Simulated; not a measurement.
# Lattice dynamics of SiSn2 (model cell, started as antifluorite)

Wanted: phonon frequencies of SiSn2 (model cell, started as antifluorite) and what follows from them.

Method: DFT PBE, scalar-relativistic, plane waves, PAW.

The structure was built from a prototype and need not be the compound's stable phase.

## 1. The starting structure

The structure is cubic, space group Fm-3m (No. 225). Conventional cell: a = 6.762 Å, b = 6.762 Å, c = 6.762 Å, α = 90.00°, β = 90.00°, γ = 90.00°. Nearest to Si lie 8 Sn at 2.93 Å. Sn has 4 Si at 2.93 Å nearest. Farther neighbours are not listed.

## 2. Bringing the structure to rest

The cell and atoms are relaxed, since residual forces and stress would shift the frequencies.

input.yaml

```yaml
crystal:
  lattice:
    - [0.0, 3.38096, 3.38096]
    - [3.38096, 0.0, 3.38096]
    - [3.38096, 3.38096, 0.0]
  atoms:
    - { symbol: Si, position: [0.0, 0.0, 0.0] }
    - { symbol: Sn, position: [0.25, 0.25, 0.25] }
    - { symbol: Sn, position: [0.75, 0.75, 0.75] }
kpoints:
  mp_grid: { grid: [12, 12, 12] }
hamiltonian:
  xc: pbe
scf:
  occupations: { method: gaussian, width: 0.1 }
output:
  forces: true
  stress: true
  eigenvalues: true
  write_density: true
  write_potential: true
  elf: true
  volumetric_format: npy
relax:
  adjacent_minimum: "off"
  f_tol: 0.005
  max_steps: 80
  cell: { stress_tol: 0.05 }
```

Command:

```
$ dft run input.yaml --threads 4 --pin off --max-ram 7168MiB --backend cpu --events-out ev --progress --plain --runs-dir out
```

Numbers of over 12 decimals in the logs are rounded to 6 here.

The program printed:

```text
Engine: dft, aarch64-unknown-linux-gnu
Pseudopotentials: kind: paw
Pseudopotential: Si, paw, valence charge 4, recommended cutoff 420 eV (normal), Si.paw
Pseudopotential: Sn, paw, valence charge 14, recommended cutoff 420 eV (normal), Sn.paw
Functional definition: PBE
  parameter kappa = 0.804
  parameter beta = 0.066725
  exchange = pbe_x(kappa = kappa, mu = beta*pi^2/3)
  correlation = pbe_c(beta = beta)
Crystal: 3 atoms, lattice volume = 77.295 Å³
Basis set: ecut = 420 eV, 1459 PW (Γ), exchange–correlation on 64×64×64 points (8 copies of the dense FFT grid, shifted against one another)
Bands: 20, of which v1, the nominal top of the filled ones, is band 16 counted from 1 (15 counted from 0)
Symmetry: 48 space group operations
Space group: Fm-3m (ITA 225), of the structure as read, at distance tolerance 4.3e-5 Å
k-points: 72 of 1728
Non-local potential: Si, projectors of the file, l = 0: 2, l = 1: 2, l = 2: 2
Non-local potential: Sn, projectors of the file, l = 0: 2, l = 1: 2, l = 2: 2, l = 3: 2
PAW form: soft (Blöchl's): semilocal exchange-correlation on the pseudo side does not see the compensation charge
PAW one-centre angular grid: Si, 110 points (default); XC on 64 Gauss nodes
PAW one-centre angular grid: Sn, 590 points (default); XC on 64 Gauss nodes
Initial density: superposition of atomic densities (neutral atoms: chi_scale 0, normalization atom), corrected by the library's trained network
Initial wavefunctions: pseudopotential atomic-orbital guess
Functional: x = pbe(κ = 0.804, μ = 0.219515), c = pbe(β = 0.066725)
SCF iter   1: F=—  HF=-12683.317708 eV  |F-HF|=—  |Δ(HF+E_count)|=         —  Δρ=1.41e-3  dr2=1.54e-3  ethr=1.77e-3  ⟨swp⟩=5.9  Hψ=7317  notcnv=0
preconditioner: auto → LDOS  [metal: Δε(μ)=0.036 eV  Ē_g=17.636 eV  σ=0.100 eV  W_gap=0.20  n_scr=14 (ndim 8)  ℏωp=23.9 eV  f_vac=0.012  D(μ)=1.37/eV (n_scr^D=8)  β→1.0]
SCF iter   2: F=—  HF=-12683.317144 eV  |F-HF|=—  |Δ(HF+E_count)|=   5.63e-4  Δρ=1.03e-3  dr2=5.77e-4  ethr=4.80e-6  ⟨swp⟩=2.0  Hψ=3199  notcnv=0
SCF iter   3: F=—  HF=-12683.316756 eV  |F-HF|=—  |Δ(HF+E_count)|=   3.89e-4  Δρ=1.26e-4  dr2=1.31e-5  ethr=1.80e-6  ⟨swp⟩=2.0  Hψ=2607  notcnv=0
SCF iter   4: F=—  HF=-12683.316752 eV  |F-HF|=—  |Δ(HF+E_count)|=   3.91e-6  Δρ=5.11e-5  dr2=1.44e-6  ethr=4.10e-8  ⟨swp⟩=2.0  Hψ=1890  notcnv=0
iter 5 did not close the SCF: its close was put off for the readings that it lacked (scf_convergence_deferred on its scf_iter line)
SCF iter   5: F=-12683.316751 eV  HF=-12683.316751 eV  |F-HF|=1.18e-9  |Δ(HF+E_count)|=   6.83e-7  Δρ=3.73e-6  dr2=8.99e-9  ethr=4.50e-9  ⟨swp⟩=2.0  Hψ=2607  notcnv=0
SCF iter   6: F=-12683.316751 eV  HF=-12683.316751 eV  |F-HF|=4.73e-10  |Δ(HF+E_count)|=   2.86e-9  Δρ=8.29e-7  dr2=5.75e-10  ethr=2.81e-11  ⟨swp⟩=6.3  Hψ=8584  notcnv=0
SCF 1 converged in 6 iterations: F = -12683.316751 eV  dr2 = 5.75e-10
  greatest PAW one-centre occupation: 0.991 electrons in one spin orbital (limit 2), on the Sn atom at site 2 (counted from 0), in its partial waves of l = 2
relax step   1: F+E_penalty+E_count = -12683.31675108 eV  Δ(F+E_penalty+E_count) = +0.000e0 eV  max|allowed force component| = 2.159e-17 eV/Å  Δτ_max = 0.0000 Å  P = +1.304 GPa  Ω = 77.295 Å³  (6 SCF iters, dr2 threshold 1.00e-7 eV, accepted)
Crystal: 3 atoms, lattice volume = 79.913 Å³
Basis set: ecut = 420 eV, 1471 PW (Γ), exchange–correlation on 64×64×64 points (8 copies of the dense FFT grid, shifted against one another)
Initial density: handed on by an earlier stage of this run
Initial wavefunctions: those handed on with the density
iter 1 solved again at ethr=2.59e-6 eV; its pass at ethr=3.10e-3 eV (dr2=8.30e-4 eV) is discarded
SCF iter   1: F=—  HF=-12683.324267 eV  |F-HF|=—  |Δ(HF+E_count)|=         —  Δρ=7.94e-4  dr2=9.25e-4  ethr=2.59e-6  ⟨swp⟩=2.3  Hψ=9290  notcnv=0
preconditioner: auto → LDOS  [metal: Δε(μ)=0.008 eV  Ē_g=17.544 eV  σ=0.100 eV  W_gap=0.04  n_scr=14 (ndim 8)  ℏωp=23.5 eV  f_vac=0.017  D(μ)=1.45/eV (n_scr^D=8)  β→1.0]
SCF iter   2: F=—  HF=-12683.324084 eV  |F-HF|=—  |Δ(HF+E_count)|=   1.84e-4  Δρ=2.12e-4  dr2=3.17e-5  ethr=2.59e-6  ⟨swp⟩=2.1  Hψ=1934  notcnv=0
SCF iter   3: F=—  HF=-12683.324076 eV  |F-HF|=—  |Δ(HF+E_count)|=   7.39e-6  Δρ=1.11e-4  dr2=7.88e-6  ethr=9.91e-8  ⟨swp⟩=2.0  Hψ=2609  notcnv=0
SCF iter   4: F=—  HF=-12683.324072 eV  |F-HF|=—  |Δ(HF+E_count)|=   4.35e-6  Δρ=2.22e-5  dr2=4.23e-7  ethr=2.46e-8  ⟨swp⟩=2.0  Hψ=2608  notcnv=0
SCF iter   5: F=-12683.324072 eV  HF=-12683.324072 eV  |F-HF|=1.53e-9  |Δ(HF+E_count)|=   2.50e-8  Δρ=2.73e-6  dr2=9.16e-9  ethr=9.37e-10  ⟨swp⟩=10.6  Hψ=11452  notcnv=0
SCF 2 converged in 5 iterations: F = -12683.324072 eV  dr2 = 9.16e-9
relax step   2: F+E_penalty+E_count = -12683.32407182 eV  Δ(F+E_penalty+E_count) = -7.321e-3 eV  max|allowed force component| = 1.557e-16 eV/Å  Δτ_max = 0.0000 Å  P = -0.295 GPa  Ω = 79.913 Å³  energy of the carried Pulay correction = -5.018e-4 eV  (5 SCF iters, dr2 threshold 3.00e-7 eV, accepted)
Crystal: 3 atoms, lattice volume = 79.417 Å³
iter 1 solved again at ethr=6.29e-8 eV; its pass at ethr=3.10e-3 eV (dr2=2.01e-5 eV) is discarded
SCF iter   1: F=—  HF=-12683.324668 eV  |F-HF|=—  |Δ(HF+E_count)|=         —  Δρ=1.45e-4  dr2=2.99e-5  ethr=6.29e-8  ⟨swp⟩=3.0  Hψ=8827  notcnv=0
preconditioner: auto → LDOS  [metal: Δε(μ)=0.029 eV  Ē_g=17.544 eV  σ=0.100 eV  W_gap=0.16  n_scr=14 (ndim 8)  ℏωp=23.6 eV  f_vac=0.013  D(μ)=1.44/eV (n_scr^D=8)  β→1.0]
SCF iter   2: F=—  HF=-12683.324649 eV  |F-HF|=—  |Δ(HF+E_count)|=   1.80e-5  Δρ=3.86e-5  dr2=1.07e-6  ethr=6.29e-8  ⟨swp⟩=3.0  Hψ=2678  notcnv=0
SCF iter   3: F=—  HF=-12683.324650 eV  |F-HF|=—  |Δ(HF+E_count)|=   9.84e-8  Δρ=1.98e-5  dr2=2.59e-7  ethr=6.81e-10  ⟨swp⟩=11.8  Hψ=12262  notcnv=0
SCF iter   4: F=-12683.324649 eV  HF=-12683.324649 eV  |F-HF|=6.56e-9  |Δ(HF+E_count)|=   1.40e-7  Δρ=3.99e-6  dr2=1.34e-8  ethr=6.81e-10  ⟨swp⟩=10.2  Hψ=10969  notcnv=0
SCF 3 converged in 4 iterations: F = -12683.324649 eV  dr2 = 1.34e-8
relax step   3: F+E_penalty+E_count = -12683.32464944 eV  Δ(F+E_penalty+E_count) = -5.776e-4 eV  max|allowed force component| = 8.635e-17 eV/Å  Δτ_max = 0.0000 Å  P = -0.015 GPa  Ω = 79.417 Å³  energy of the carried Pulay correction = -4.079e-4 eV  (4 SCF iters, dr2 threshold 2.18e-7 eV, accepted)
Basis set: ecut = 420 eV, 1471 PW (Γ), exchange–correlation on 72×72×72 points (8 copies of the dense FFT grid, shifted against one another)
Initial wavefunctions: pseudopotential atomic-orbital guess (no wavefunctions were taken with the density)
iter 1 solved again at ethr=3.84e-7 eV; its pass at ethr=3.10e-3 eV (dr2=1.23e-4 eV) is discarded
SCF iter   1: F=—  HF=-12683.325060 eV  |F-HF|=—  |Δ(HF+E_count)|=         —  Δρ=2.57e-5  dr2=8.94e-8  ethr=3.84e-7  ⟨swp⟩=3.0  Hψ=10747  notcnv=0
eigensolver tolerance schedule: the retry pair's looser diagonalisation over-reported the residual by 1371.40 of it (diagonalisation noise at 0.20 of the residual, at the tolerance the schedule requests for it); recorded, not acted on — ethr = c·dr2/N_el stays at c = 1.0e-1
preconditioner: auto → LDOS  [metal: Δε(μ)=0.029 eV  Ē_g=17.547 eV  σ=0.100 eV  W_gap=0.16  n_scr=14 (ndim 8)  ℏωp=23.6 eV  f_vac=0.013  D(μ)=1.44/eV (n_scr^D=8)  β→1.0]
SCF iter   2: F=—  HF=-12683.325064 eV  |F-HF|=—  |Δ(HF+E_count)|=   4.80e-6  Δρ=8.88e-6  dr2=3.34e-8  ethr=2.79e-10  ⟨swp⟩=3.6  Hψ=3390  notcnv=0
SCF iter   3: F=—  HF=-12683.325064 eV  |F-HF|=—  |Δ(HF+E_count)|=   2.05e-8  Δρ=1.69e-6  dr2=2.40e-9  ethr=1.04e-10  ⟨swp⟩=2.0  Hψ=2605  notcnv=0
SCF iter   4: F=—  HF=-12683.325064 eV  |F-HF|=—  |Δ(HF+E_count)|=  5.89e-10  Δρ=3.01e-7  dr2=5.57e-11  ethr=7.51e-12  ⟨swp⟩=2.0  Hψ=2608  notcnv=0
SCF iter   5: F=-12683.325064 eV  HF=-12683.325064 eV  |F-HF|=5.46e-12  |Δ(HF+E_count)|=  4.55e-11  Δρ=4.62e-8  dr2=1.38e-12  ethr=1.00e-12  ⟨swp⟩=6.7  Hψ=7289  notcnv=0
SCF 4 converged in 5 iterations: F = -12683.325064 eV  dr2 = 1.38e-12
relax step   4: F+E_penalty+E_count = -12683.32506438 eV  Δ(F+E_penalty+E_count) = -4.149e-4 eV  max|allowed force component| = 7.247e-17 eV/Å  Δτ_max = 0.0000 Å  P = -0.015 GPa  Ω = 79.417 Å³  stress off target by 1.51e-2 GPa  SCF on the basis re-selected at this cell (its energy is not comparable with the rows above)  (5 SCF iters)
basis re-selected at this cell: Δ(F+E_penalty+E_count) = -4.149e-4 eV, ΔP = +0.000 GPa vs the last step (what re-selecting the basis moved, of the pressure what is left beyond the Pulay correction that the steps carried, after the strain that the cell walked since its last selection, with what the two solves' SCF thresholds leave and, on support functions, any second-order correction that the steps lacked; it is no measure of the basis error at this ecutwfc). The dense FFT grid was sized anew with the basis: this SCF ran on 36×36×36 points, the steps before it on 32×32×32, so part of this shift can come from that change (see relax.cell in the input reference). [rest of the remark cut]
SCF converged after 5 iterations
Free energy (F): -12683.325064 eV
Harris-Foulkes:  -12683.325064 eV  (|F-HF|=5.46e-12)
Internal energy: -12683.317882 eV  (E = F + TS)
E sigma→0 (E₀):  -12683.321473 eV
Entropy (-TS):   -0.007183 eV (-2.394 meV/atom)
Fermi energy:    8.858254 eV
--- Per-component energies (eV) ---
  E_band       = -201.502350
  E_kinetic    = 409.904971
  E_local      = -2049.343932  (includes V_loc(G=0)·N_el)
  E_nonlocal   = -39.245170
  E_hartree    = 1211.841390
  E_xc         = -820.089510
  E_vxc        = -238.152764  (∫ρ·V_xc dr)
  E_paw        = -8782.220611  (= ΣΔE_a)
  E_vpaw       = -708.348243  (= ΣTr[D̂ρ^β])
  E_aug_tail   = 0.000007  (compensation charges beyond the density's cutoff)
  E_ewald      = -2614.165028
  E_smearing   = -0.007183  (= −TS)
  E_closure    = -0.000000  (closes the sum)
  Σ components = -12683.325064   (vs F -12683.325064, Δ=0.00e0)
--- Forces (eV/Å), atoms counted from 1 ---
  atom   1  Si     0.00000000    -0.00000000     0.00000000
  atom   2  Sn     0.00000000     0.00000000     0.00000000
  atom   3  Sn    -0.00000000    -0.00000000    -0.00000000
  max |Σ_I F_I| component: 2.31e-17 eV/Å
--- Stress (GPa, compression-positive) ---
       -0.015102      -0.000000      -0.000000
       -0.000000      -0.015102      -0.000000
       -0.000000      -0.000000      -0.015102
  P = ⅓ Tr σ = -0.0151 GPa (-0.151 kbar)
--- Band table (eV; the first three rows and the last of 72) ---
  k-point 0: bands = [... 12 lower, 6.3392, 7.7296, 7.7296, 7.7296, 7.8445, 7.8445, 7.8445, 12.6818]
  k-point 1: bands = [... 12 lower, 5.9289, 7.3881, 7.3881, 7.5189, 8.2100, 8.2100, 8.9421, 12.3658]
  k-point 2: bands = [... 12 lower, 5.3939, 7.0600, 7.0600, 7.9600, 8.5643, 8.5643, 10.2288, 12.0240]
  k-point 71: bands = [... 12 lower, 1.2947, 4.3649, 8.1830, 8.1830, 9.6014, 10.7951, 13.3282, 14.0091]
--- Relaxed structure (3 steps of the walk, 3 accepted, 1 SCFs on fresh bases) ---
  F+E_penalty+E_count = -12683.32506438 eV   max|allowed force component| = 7.247e-17 eV/Å   (the final SCF, on the basis selected at the relaxed cell)
  cell:  # Å, volume = 79.4167 Å³
    - [0, 3.411620, 3.411620]
    - [3.411620, 0, 3.411620]
    - [3.411620, 3.411620, 0]
  atoms:
    - { symbol: Si, position: [0, 0, 0] }
    - { symbol: Sn, position: [0.250000, 0.250000, 0.250000] }
    - { symbol: Sn, position: [0.750000, 0.750000, 0.750000] }
```

It took 7.4 s on 4 threads of Arm Neoverse V2, shared host; peak memory 0.43 GiB.

Step by step:

```csv
step,energy less that of the first step (eV),largest force component (eV/Å),pressure (GPa),volume (Å³)
1,0.0000,0.0000,1.30,77.29
2,-0.0073,0.0000,-0.30,79.91
3,-0.0079,0.0000,-0.02,79.42
4*,-0.0083,0.0000,-0.02,79.42
```

Relaxation steps marked * repeat the geometry before them on a plane-wave basis chosen anew for their cell, so energy and pressure can jump there.

The run keeps the 48 symmetry operations that it works with, so distortions that break them were not tested.

```csv
"conventional cell, symmetrised",before,after,change
a (Å),6.762,6.823,+0.9 %
b (Å),6.762,6.823,+0.9 %
c (Å),6.762,6.823,+0.9 %
volume (Å³/atom),25.76,26.47,+2.7 %
```

The relaxed structure:

```xyz
3
Lattice="0.0000 3.4116 3.4116 3.4116 0.0000 3.4116 3.4116 3.4116 0.0000" Properties=species:S:1:pos:R:3 pbc="T T T"
Si    0.0000    0.0000    0.0000
Sn    1.7058    1.7058    1.7058
Sn    5.1174    5.1174    5.1174
```

Numbers from this step:

```
pressure          : -0.01510 GPa
volume per atom   : 26.47 Å³
gap on the k-mesh : 0 eV
```

Electrostatic potential energy in the ac plane of a cell with a along [110], b along [-110] and c along [001] of the cube at fractional y = 0.000, with atoms of Si and Sn within 0.2 Å of it. With pseudopotentials it is smooth inside the atoms' cores, unlike the true potential.

Values in eV, 10 rows by 16 columns, each cell a mean:
```
-32  -5   8   6   5   8   2 -27 -32  -5   8   6   5   8   2 -27
  4   8   1  -1   3  -3   8   5   4   8   1  -1   3  -3   8   5
 11  10  -4  18  26  -5   8  11  11  10  -4  18  26  -5   8  11
 12  11   4  -4  -3   0  10  12  12  11   4  -4  -3   0  10  12
 13  12  11   8   8  10  12  13  13  12  11   8   8  10  12  13
 13  12  10   6   5   9  12  12  13  12  10   6   5   9  12  12
 12  11   1  -1   3  -3   9  12  12  11   1  -1   3  -3   9  12
 11   9  -4  18  26  -5   8  11  11   9  -4  18  26  -5   8  11
 -3   6   3  -4  -3   0   7   0  -3   6   3  -4  -3   0   7   0
-37  -8   9   8   8   9   0 -33 -37  -8   9   8   8   9   0 -33
```
Columns run along a (9.6 Å; values clipped at the 3rd and 97th percentile), rows up along c (6.8 Å), edges of the conventional cell, whose origin can differ from the input's. Atoms in or near the plane, at fractional coordinates: Si at (0.00, 0.00), Si at (0.50, 0.00), Sn at (0.25, 0.25), Sn at (0.75, 0.25), Sn at (0.25, 0.75), Sn at (0.75, 0.75).

ELF in the ac plane of a cell with a along [110], b along [-110] and c along [001] of the cube at fractional y = 0.000, with atoms of Si and Sn within 0.2 Å of it. It is the smooth field of the valence electrons, not physical close to the nuclei.

Ten even steps from '0' (0.00) to '9' (0.75), each cell a mean:
```
679854444589766896444447987
899754444579988986444446898
997644334468899875433345789
655442002455566554310134556
233441001443322344300034432
113442002443111244310134421
012444334442100134433344310
001344444431000123444443210
000133443310000012344432100
000123333210000011234321100
001234444321000013444443100
002344444432000134444444210
012443223442101234421244311
123441002443211244300034421
444441001444444444300034444
776543113456777764321244677
998654444569999985444445899
789854444589867996544456997
879854444589787897444447987
```
Columns run along a (9.6 Å), rows up along c (6.8 Å), edges of the conventional cell, whose origin can differ from the input's. Atoms in or near the plane, at fractional coordinates: Si at (0.00, 0.00), Si at (0.50, 0.00), Sn at (0.25, 0.25), Sn at (0.75, 0.25), Sn at (0.25, 0.75), Sn at (0.75, 0.75).

Valence density in the ac plane of a cell with a along [110], b along [-110] and c along [001] of the cube at fractional y = 0.000, with atoms of Si and Sn within 0.2 Å of it. It is the smooth field of the valence electrons, not physical close to the nuclei.

Ten steps, logarithmic in the rise over the least value, from '_' (0 e/Å³) to '@' (15 e/Å³), each cell a mean:
```
..::::::............::::::....::::..............::::..
::::::::..::::::::..::::::::::::::..::::::::::..::::::
::::..::::==++++==::....::::::::..::--==++==--::..::::
......::--**%%%%**--::............::++##%%##==::......
____..::==##@@@@##==::..________..::++%%@@%%++::..____
______..--**%%%%**--..__________..::++##%%##++::..____
______..::==++++==::..____________..--++++++--..______
________..::::::::..______________....::::::....______
__________........__________________..........________
__________........____________________......__________
________............________________....::....________
________..::----::..______________..::--==--::..______
______..::++####++::..__________..::==**##**==::______
____....==##@@@@##--..__________..::++%%@@%%++::..____
......::==##@@@@##==::............::++%%@@%%++::......
......::--++####++--::............::==**##**==::......
::::::..::--====--::::::::::::::::::::--==--::::::::::
::::::::....::::....::::::::::::::......::......::::::
__::::::............::::::__..::::..............::::..
```
Columns run along a (9.6 Å), rows up along c (6.8 Å), edges of the conventional cell, whose origin can differ from the input's. Atoms in or near the plane, at fractional coordinates: Si at (0.00, 0.00), Si at (0.50, 0.00), Sn at (0.25, 0.25), Sn at (0.75, 0.25), Sn at (0.25, 0.75), Sn at (0.75, 0.75).

In this step the volume went from 25.76 to 26.47 Å³/atom.

## 3. Relaxing to small forces for the phonons

Phonons need a cell at rest on their own settings, so the relaxation is repeated with tight tolerances on forces and stress on the k mesh and occupations of the first response run.

input.yaml

```yaml
crystal:
  lattice:
    - [0.0, 3.4116201378, 3.4116201378]
    - [3.4116201378, 0.0, 3.4116201378]
    - [3.4116201378, 3.4116201378, 0.0]
  atoms:
    - { symbol: Si, position: [0.0, 0.0, 0.0] }
    - { symbol: Sn, position: [0.25, 0.25, 0.25] }
    - { symbol: Sn, position: [0.75, 0.75, 0.75] }
kpoints:
  mp_grid: { grid: [12, 12, 12] }
hamiltonian:
  xc: pbe
scf:
  occupations: { method: methfessel_paxton, width: 0.2 }
output:
  forces: true
  stress: true
  eigenvalues: true
relax:
  adjacent_minimum: "off"
  f_tol: 0.001
  max_steps: 60
  cell: { stress_tol: 0.01 }
```

The program printed:

```text
[...]
Crystal: 3 atoms, lattice volume = 79.417 Å³
Basis set: ecut = 420 eV, 1471 PW (Γ), exchange–correlation on 72×72×72 points (8 copies of the dense FFT grid, shifted against one another)
Bands: 20, of which v1, the nominal top of the filled ones, is band 16 counted from 1 (15 counted from 0)
Symmetry: 48 space group operations
[...]
k-points: 72 of 1728
[...]
k-point 71: bands = [... 12 lower, 1.3005, 4.3697, 8.1911, 8.1911, 9.6103, 10.8027, 13.3382, 14.0202]
--- Relaxed structure (2 steps of the walk, 2 accepted, 1 SCFs on fresh bases) ---
[...]
cell:  # Å, volume = 79.3658 Å³
    - [0.0, 3.410890, 3.410890]
    - [3.410890, 0, 3.410890]
    - [3.410890, 3.410890, 0]
  atoms:
    - { symbol: Si, position: [0, 0, 0] }
    - { symbol: Sn, position: [0.250000, 0.250000, 0.250000] }
    - { symbol: Sn, position: [0.75, 0.75, 0.75] }
[key lines of the parts left out:]
SCF converged after 5 iterations
Free energy (F): -12683.321696 eV
Fermi energy:    8.863261 eV
P = ⅓ Tr σ = 0.0046 GPa (0.046 kbar)
```

Wall time 5 s (4 threads); peak memory 0.43 GiB.

Little changed from the start: no atom moved by 0.005 Å and no cell edge by 0.1 %.

This step gave:

```yaml
pressure: 0.004589 GPa
volume_per_atom: 26.46 Å³
```

The forces vanish by symmetry and the pressure is 0.005 GPa, within the tolerances set. The cell now holds 26.46 Å³/atom.

[end of part 1 of 2]

[Logs are printed without paths, hosts, clocks, repeated set-up lines and the standing remarks that a program may print on its own settings, such as how far it seeks lower states.]

[Hosts, paths, dates, database ids (printed as entryN), source tags and the programs' standing remarks are cut or masked in the printed files.]
